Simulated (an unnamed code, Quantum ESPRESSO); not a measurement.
# honeycomb BeS, 1 layer in a field-effect set-up, part 2 of 8

Aim: where the induced charge goes and how the bands change when honeycomb BeS, 1 layer is doped by a gate.

Quantum ESPRESSO 7.5; plane-wave DFT, LDA, GBRV ultrasoft pseudopotentials; geometry by the unnamed code with PAW datasets.

So far. Step 2 (Relaxation with the unnamed code): Little changed from the start: no atom moved by 0.005 Å and no cell edge by 0.1 %.

## Step 3: Self-consistent run: neutral sheet, no gate

The neutral sheet is the reference for densities and bands.

Level of this step: plane-wave DFT, LDA, GBRV ultrasoft pseudopotentials (Quantum ESPRESSO 7.5).

g0.in reads:

```
&control
  prefix = 'g0'
  outdir = './out'
  pseudo_dir = './pseudo'
  calculation = 'scf'
  tprnfor = .true.
  tefield = .true.
  dipfield = .true.
/
&system
  ibrav = 0
  nat = 2
  ntyp = 2
  ecutwfc = 40
  ecutrho = 200
  occupations = 'smearing'
  smearing = 'fd'
  degauss = 0.004
  edir = 3
  emaxpos = 0.251636
  eopreg = 0.01
  eamp = 0.0
  nbnd = 11
/
&electrons
  conv_thr = 1e-07
  mixing_beta = 0.4
  electron_maxstep = 120
  mixing_mode = 'local-TF'
/
ATOMIC_SPECIES
  S   32.0600  s_lda_v1.4.uspp.F.UPF
  Be  9.0122  be_lda_v1.4.uspp.F.UPF
CELL_PARAMETERS angstrom
  3.45753112575276 0.00000000000000 -0.00000000000000
  -1.72876556287638 2.99430978927730 0.00000000000000
  -0.00000000000000 0.00000000000000 22.00000000000000
ATOMIC_POSITIONS crystal
  S   0.666666666667 0.333333333333 0.500000003812
  Be  0.333333333333 0.666666666667 0.499999996188
K_POINTS automatic
  12 12 1 0 0 0
```

Run with:

```bash
OMP_NUM_THREADS=1 mpirun -n 2 pw.x -nk 2 -in g0.in > g0.out
```

The program printed:

```text
Program PWSCF v.7.5 starts
[citation notice left out]

     Parallel version (MPI & OpenMP), running on       2 processor cores
     Number of MPI processes:                 2
     Threads/MPI process:                     1

     MPI processes distributed on     1 nodes
[...]
Current dimensions of program PWSCF are:
     Max number of different atomic species (ntypx) = 10
     Max number of k-points (npk) =  40000
     Max angular momentum in pseudopotentials (lmaxx) =  4
     Presently no symmetry can be used with electric field

     K-points division:     npool     =       2
     Subspace diagonalization in iterative solution of the eigenvalue problem:
     a serial algorithm will be used

     G-vector sticks info
     --------------------
     sticks:   dense  smooth     PW     G-vecs:    dense   smooth      PW
     Sum         583     475    163                73477    52541   10063

     Using Slab Decomposition

     bravais-lattice index     =            0
     lattice parameter (alat)  =       6.5338  a.u.
     unit-cell volume          =    1537.0292 (a.u.)^3
     number of atoms/cell      =            2
     number of atomic types    =            2
     number of electrons       =        10.00
     number of Kohn-Sham states=           11
     kinetic-energy cutoff     =      40.0000  Ry
     charge density cutoff     =     200.0000  Ry
     scf convergence threshold =      1.0E-07
     mixing beta               =       0.4000
     number of iterations used =            8  local-TF  mixing
     Exchange-correlation=  SLA  PZ   NOGX NOGC
                           (   1   1   0   0   0   0   0)

     celldm(1)=   6.533787  celldm(2)=   0.000000  celldm(3)=   0.000000
     celldm(4)=   0.000000  celldm(5)=   0.000000  celldm(6)=   0.000000

     crystal axes: (cart. coord. in units of alat)
               a(1) = (   1.000000   0.000000  -0.000000 )
               a(2) = (  -0.500000   0.866025   0.000000 )
               a(3) = (  -0.000000   0.000000   6.362922 )

     reciprocal axes: (cart. coord. in units 2 pi/alat)
               b(1) = (  1.000000  0.577350  0.000000 )
               b(2) = ( -0.000000  1.154701 -0.000000 )
               b(3) = (  0.000000  0.000000  0.157161 )

     PseudoPot. # 1 for S  read from file:
     ./pseudo/s_lda_v1.4.uspp.F.UPF
     Pseudo is Ultrasoft + core correction, Zval =  6.0
     Generated by new atomic code, or converted to UPF format
     Using radial grid of  907 points,  6 beta functions with:
                l(1) =   0
                l(2) =   0
                l(3) =   1
                l(4) =   1
                l(5) =   2
                l(6) =   2
     Q(r) pseudized with  8 coefficients,  rinner =    1.300   1.300   1.300
                                                       1.300   1.300

     PseudoPot. # 2 for Be read from file:
     ./pseudo/be_lda_v1.4.uspp.F.UPF
     Pseudo is Ultrasoft, Zval =  4.0
     Generated by new atomic code, or converted to UPF format
     Using radial grid of  769 points,  6 beta functions with:
                l(1) =   0
                l(2) =   0
                l(3) =   0
                l(4) =   1
                l(5) =   1
                l(6) =   2
     Q(r) pseudized with 10 coefficients,  rinner =    1.000   1.000   1.000
                                                       1.000   1.000

     atomic species   valence    mass     pseudopotential
     S                 6.00    32.06000     S ( 1.00)
     Be                4.00     9.01220     Be( 1.00)

     No symmetry found

   Cartesian axes

     site n.     atom                  positions (alat units)
         1        S      tau(   1) = (   0.5000000   0.2886751   3.1814609  )
         2        Be     tau(   2) = (  -0.0000000   0.5773503   3.1814609  )

     number of k points=    74  Fermi-Dirac smearing, width (Ry)=  0.0040
                       cart. coord. in units 2pi/alat
        k(    1) = (   0.0000000   0.0000000   0.0000000), wk =   0.0138889
        k(    2) = (   0.0000000   0.0962250   0.0000000), wk =   0.0277778
        k(    3) = (   0.0000000   0.1924501   0.0000000), wk =   0.0277778
        k(    4) = (   0.0000000   0.2886751   0.0000000), wk =   0.0277778
        k(    5) = (   0.0000000   0.3849002   0.0000000), wk =   0.0277778
        k(    6) = (   0.0000000   0.4811252   0.0000000), wk =   0.0277778
        k(    7) = (   0.0000000  -0.5773503   0.0000000), wk =   0.0138889
        k(    8) = (   0.0833333   0.0481125   0.0000000), wk =   0.0277778
        k(    9) = (   0.0833333   0.1443376   0.0000000), wk =   0.0277778
        k(   10) = (   0.0833333   0.2405626   0.0000000), wk =   0.0277778
[...]
k(   74) = (  -0.5000000  -0.8660254   0.0000000), wk =   0.0138889

     Dense  grid:    73477 G-vectors     FFT dimensions: (  30,  30, 192)

     Smooth grid:    52541 G-vectors     FFT dimensions: (  27,  27, 180)

     Initial potential from superposition of free atoms

     starting charge       9.9998, renormalised to      10.0000

     negative rho (up, down):  1.097E-04 0.000E+00

     Adding external electric field

     Computed dipole along edir(3) :
        Dipole               -0.0000 Ry au,         -0.0000 Debye
        Dipole field         -0.0000 Ry au,

        Potential amp.        0.0000 Ry
        Total length         41.1582 bohr

     Starting wfcs are    9 randomized atomic wfcs +    2 random wfcs

     Self-consistent Calculation

     iteration #  1     ecut=    40.00 Ry     beta= 0.40
     Davidson diagonalization with overlap
     ethr =  1.00E-02,  avg # of iterations =  8.8

     Threshold (ethr) on eigenvalues was too large:
     Diagonalizing with lowered threshold

     Davidson diagonalization with overlap
     ethr =  7.82E-04,  avg # of iterations =  2.2

     negative rho (up, down):  3.429E-06 0.000E+00

     Adding external electric field

     Computed dipole along edir(3) :
        Dipole               -0.0396 Ry au,         -0.1006 Debye
        Dipole field         -0.0003 Ry au,

        Potential amp.        0.0266 Ry
        Total length         41.1582 bohr

     total energy              =     -52.21389226 Ry
     estimated scf accuracy    <       0.07914004 Ry

[...]
total energy              =     -52.19976856 Ry
     estimated scf accuracy    <       0.00216634 Ry

     iteration #  6     ecut=    40.00 Ry     beta= 0.40
[...]
negative rho (up, down):  5.450E-05 0.000E+00

[...]
Dipole               -0.2284 Ry au,         -0.5805 Debye
[...]
total energy              =     -52.19959603 Ry
     estimated scf accuracy    <       0.00145271 Ry

     iteration #  7     ecut=    40.00 Ry     beta= 0.40
[...]
negative rho (up, down):  4.706E-03 0.000E+00

[...]
Dipole               -0.1069 Ry au,         -0.2718 Debye
[...]
total energy              =     -52.19912489 Ry
     estimated scf accuracy    <       0.00119686 Ry

     iteration #  8     ecut=    40.00 Ry     beta= 0.40
[...]
c_bands:  1 eigenvalues not converged
[...]
negative rho (up, down):  2.477E-03 0.000E+00

[...]
Dipole               -0.0181 Ry au,         -0.0460 Debye
[...]
total energy              =     -52.19895290 Ry
     estimated scf accuracy    <       0.00039693 Ry

     iteration #  9     ecut=    40.00 Ry     beta= 0.40
[...]
c_bands:  1 eigenvalues not converged
     c_bands:  1 eigenvalues not converged
     c_bands:  1 eigenvalues not converged
     c_bands:  1 eigenvalues not converged
     c_bands:  1 eigenvalues not converged
     c_bands:  1 eigenvalues not converged
     c_bands:  1 eigenvalues not converged
     c_bands:  2 eigenvalues not converged
     c_bands:  1 eigenvalues not converged
     c_bands:  1 eigenvalues not converged
     c_bands:  1 eigenvalues not converged
[...]
negative rho (up, down):  1.990E-03 0.000E+00

[...]
Dipole               -0.0095 Ry au,         -0.0242 Debye
[...]
total energy              =     -52.19895084 Ry
     estimated scf accuracy    <       0.00010273 Ry

     iteration # 10     ecut=    40.00 Ry     beta= 0.40
[...]
c_bands:  1 eigenvalues not converged
     c_bands:  1 eigenvalues not converged
     c_bands:  1 eigenvalues not converged
[...]
negative rho (up, down):  1.975E-03 0.000E+00

[...]
Dipole               -0.0076 Ry au,         -0.0194 Debye
[...]
total energy              =     -52.19897186 Ry
     estimated scf accuracy    <       0.00004532 Ry

     iteration # 11     ecut=    40.00 Ry     beta= 0.40
[...]
negative rho (up, down):  1.224E-03 0.000E+00

[...]
Dipole               -0.0055 Ry au,         -0.0141 Debye
[...]
total energy              =     -52.19896860 Ry
     estimated scf accuracy    <       0.00001139 Ry

     iteration # 12     ecut=    40.00 Ry     beta= 0.40
[...]
negative rho (up, down):  1.016E-03 0.000E+00

[...]
Dipole               -0.0029 Ry au,         -0.0074 Debye
[...]
total energy              =     -52.19896639 Ry
     estimated scf accuracy    <       0.00000420 Ry

     iteration # 13     ecut=    40.00 Ry     beta= 0.40
[...]
c_bands:  1 eigenvalues not converged
     c_bands:  1 eigenvalues not converged
     c_bands:  1 eigenvalues not converged
[...]
negative rho (up, down):  7.924E-04 0.000E+00

[...]
Dipole               -0.0029 Ry au,         -0.0074 Debye
[...]
total energy              =     -52.19896602 Ry
     estimated scf accuracy    <       0.00000169 Ry

     iteration # 14     ecut=    40.00 Ry     beta= 0.40
[...]
negative rho (up, down):  3.851E-04 0.000E+00

[...]
Dipole               -0.0000 Ry au,         -0.0001 Debye
[...]
total energy              =     -52.19896431 Ry
     estimated scf accuracy    <       0.00000121 Ry

     iteration # 15     ecut=    40.00 Ry     beta= 0.40
[...]
c_bands:  1 eigenvalues not converged
[...]
negative rho (up, down):  1.042E-04 0.000E+00

[...]
Dipole                0.0001 Ry au,          0.0001 Debye
[...]
End of self-consistent calculation

          k = 0.0000 0.0000 0.0000 (  6647 PWs)   bands (ev):

  -102.2194 -17.3043  -7.2972  -5.7583  -5.7583  -0.2874   1.0763   1.1837
     1.2517   1.2517   1.6967

          k = 0.0000 0.0962 0.0000 (  6645 PWs)   bands (ev):

  -102.2194 -17.2493  -7.2139  -6.1179  -5.8876  -0.1198   1.1016   1.1712
     1.3463   1.5755   2.0333

          k = 0.0000 0.1925 0.0000 (  6615 PWs)   bands (ev):

  -102.2193 -17.0917  -6.9703  -6.9702  -6.2037   0.1951   1.0408   1.3894
     1.7032   2.2289   2.4709

          k = 0.0000 0.2887 0.0000 (  6577 PWs)   bands (ev):

  -102.2193 -16.8556  -7.9612  -6.5889  -6.5714   0.3044   1.1285   1.3600
     2.2900   2.3858   3.3385

          k = 0.0000 0.3849 0.0000 (  6554 PWs)   bands (ev):

  -102.2192 -16.5881  -8.8515  -6.8882  -6.1230   0.2220   0.2239   2.0780
     3.0667   3.1052   3.9977

          k = 0.0000 0.4811 0.0000 (  6534 PWs)   bands (ev):

  -102.2191 -16.3657  -9.4742  -7.0963  -5.6906  -0.5766   0.1399   3.0322
     4.0230   4.1485   4.9176

[...]
the Fermi energy is    -4.0079 ev

!    total energy              =     -52.19896603 Ry
     estimated scf accuracy    <       0.00000005 Ry
     smearing contrib. (-TS)   =      -0.00000000 Ry
     internal energy E=F+TS    =     -52.19896603 Ry

     The total energy is F=E-TS. E is the sum of the following terms:
     one-electron contribution =    -215.59398848 Ry
     hartree contribution      =     103.69488825 Ry
     xc contribution           =     -13.19476001 Ry
     ewald contribution        =      72.89489420 Ry
     electric field correction =       0.00000000 Ry

     convergence has been achieved in  15 iterations

     negative rho (up, down):  1.042E-04 0.000E+00

     Forces acting on atoms (cartesian axes, Ry/au):

     atom    1 type  1   force =    -0.00000087   -0.00000151   -0.00001603
     atom    2 type  2   force =     0.00000087    0.00000151    0.00001603

     Total force =     0.000023     Total SCF correction =     0.000243
     SCF correction compared to forces is large: reduce conv_thr to get better values

[...]
=------------------------------------------------------------------------------=
   JOB DONE.
=------------------------------------------------------------------------------=
[key lines of the parts left out:]
Dipole field          0.0000 Ry au,
```

Numbers from this step:

* free energy: -710.2031 eV
* Fermi energy: -4.008 eV
* dipole along the normal: 2.08e-5 e·Å
* valence top, on the run's zero: -5.193 eV
* conduction bottom, on the run's zero: -0.8994 eV
* gap by band count: 4.294 eV

The run needed 15 iterations to bring the estimated error under 1e-07 Ry.

## Step 4: Density by pp.x

plot_num = 0 writes the valence density.

g0.rho.in reads:

```
&inputpp
  prefix = 'g0'
  outdir = './out'
  filplot = 'g0.rho.dat'
  plot_num = 0
/
```

Run with:

```bash
OMP_NUM_THREADS=1 mpirun -n 2 pp.x -in g0.rho.in > g0.rho.out
```

The program printed:

```text
[banner, memory and clock lines left out]
Program POST-PROC v.7.5 starts

          URL

     ./out/g0.save/

     IMPORTANT: XC functional enforced from input :
     Exchange-correlation= PZ
                           (   1   1   0   0   0   0   0)
     Any further DFT definition will be discarded
     Please, verify this is what you really want

     negative rho (up, down):  1.042E-04 0.000E+00

     Adding external electric field

     Computed dipole along edir(3) :
        Dipole                0.0001 Ry au,          0.0001 Debye
        Dipole field          0.0000 Ry au,

        Potential amp.       -0.0000 Ry
        Total length         41.1582 bohr

     Calling punch_plot, plot_num =   0
     Writing data to file  g0.rho.dat
     Message from routine chdens:
     namelist plot not found or invalid, exiting
```

Numbers from this step:

```
electrons by integration : 10.00 e
```

Mean over planes. The valence density, planar mean by z:

z (Å), valence density, planar mean (e/Å³) and a bar:
```
      7.5      0.000 
      8.0      0.000 
      8.5      0.002 
      9.0      0.008 
      9.5      0.033 #
     10.0      0.135 ####
     10.5      0.375 ############
     11.0      0.967 ##############################
     11.5      0.375 ############
     12.0      0.135 ####
     12.5      0.033 #
     13.0      0.008 
     13.5      0.002 
     14.0      0.000 
     14.5      0.000
```

Valence density in the ca plane at fractional y = 0.333, with atoms of S within 0.2 Å of it. It is the smooth field of the valence electrons, not physical close to the nuclei.

Ten steps, logarithmic in the rise over the least value, from '0' (0.0 e/Å³) to '9' (1.0 e/Å³), each cell a mean:
```
00000000000000000235799986421000000000000000
00000000000000001246999997521000000000000000
00000000000000001257999998531000000000000000
00000000000000001247999997531000000000000000
00000000000000001246899986421000000000000000
00000000000000000135678875310000000000000000
00000000000000000123566654210000000000000000
00000000000000000123456653210000000000000000
00000000000000000124677764310000000000000000
```
Columns run along c (16.0 Å, from fractional 0.14 to 0.86 of the cell), rows up along a (3.5 Å). Atoms in or near the plane, at fractional coordinates: S at (0.50, 0.67).

## Step 5: Electrostatic potential

The neutral sheet's potential is written as the reference.

g0.pot.in reads:

```
&inputpp
  prefix = 'g0'
  outdir = './out'
  filplot = 'g0.pot.dat'
  plot_num = 11
/
```

Run with:

```bash
OMP_NUM_THREADS=1 mpirun -n 2 pp.x -in g0.pot.in > g0.pot.out
```

(Continued in part 3 of 8.)

[Logs are printed without paths, hosts, clocks, repeated set-up lines and the standing remarks that a program may print on its own settings, such as how far it seeks lower states.]

[Hosts, paths, dates, database ids (printed as entryN), source tags and the programs' standing remarks are cut or masked in the printed files.]

[Maps of the electrostatic potential energy from the unnamed code leave out the sawtooth potential of an applied field or a dipole correction, so their vacuum need not be flat; planar profiles and work functions include it.]
